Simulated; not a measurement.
**Simulated STM of Nb(100)-c(2x2)-Cu surface alloy**

The cell holds 10 atoms: 9 Nb and 1 Cu. Its edges and angles: a = 4.667 Å, b = 4.667 Å, c = 23.900 Å, α = 90.0°, β = 90.0°, γ = 90.0°. Vacuum lies along c.

- method: plane-wave DFT, PBE, built-in PAW; Tersoff-Hamann images (and 1 further level or step)
- program: unnamed code
- settings of one run: cutoff 420 eV, 14×14×1 k-mesh, Fermi-Dirac occupations, smearing width 0.05 eV, surface Nb(100)-c(2x2)-Cu surface alloy, biases (-0.3, -1, -2, 0.3, 1, 2) V, heights (2.5, 4) Å
- cost: 4 runs, 7.1 min in all on 4 threads of Arm Neoverse N1, shared host (the runs of this entry)
- notes: The program’s warnings: published levels not confirmed and xc potential rough in thin density. The in-plane cell was held at the value typed in, not relaxed. Spin-orbit coupling is left out.
- work function: 3.76 eV
- filled states, sample bias -0.3 V, setpoint the mean density at 2.5 Å: corrugation 0.35 Å, highest over Cu
- filled states, sample bias -0.3 V, setpoint the mean density at 4 Å: corrugation 0.39 Å, highest over Cu
- filled states, sample bias -1 V, setpoint the mean density at 2.5 Å: corrugation 0.30 Å, highest over Nb
- filled states, sample bias -1 V, setpoint the mean density at 4 Å: corrugation 0.14 Å, highest over Nb
- filled states, sample bias -2 V, setpoint the mean density at 2.5 Å: corrugation 0.19 Å, highest over Nb
- filled states, sample bias -2 V, setpoint the mean density at 4 Å: corrugation 0.080 Å, highest over Nb
- empty states, sample bias +0.3 V, setpoint the mean density at 2.5 Å: corrugation 0.30 Å, highest over Cu
- empty states, sample bias +0.3 V, setpoint the mean density at 4 Å: corrugation 0.43 Å, highest over Cu
- empty states, sample bias +1 V, setpoint the mean density at 2.5 Å: corrugation 0.17 Å, highest over Cu
- empty states, sample bias +1 V, setpoint the mean density at 4 Å: corrugation 0.10 Å, highest over Cu
- empty states, sample bias +2 V, setpoint the mean density at 2.5 Å: corrugation 0.86 Å, highest over Nb
- empty states, sample bias +2 V, setpoint the mean density at 4 Å: corrugation 0.54 Å, highest over Nb

The bright spots lie over Cu or, by bias and height, over Nb in the filled states and over Cu or, by bias and height, over Nb in the empty states, with corrugations from 0.080 to 0.86 Å. Between 3 and 5 Å the density falls as exp(−2κz) with κ from 0.80 to 1.15 Å⁻¹, so the current drops by a factor of 5.0 to 9.9 per ångström.

[Hosts, paths, dates, database ids (printed as entryN), source tags and the programs' standing remarks are cut or masked in the printed files.]
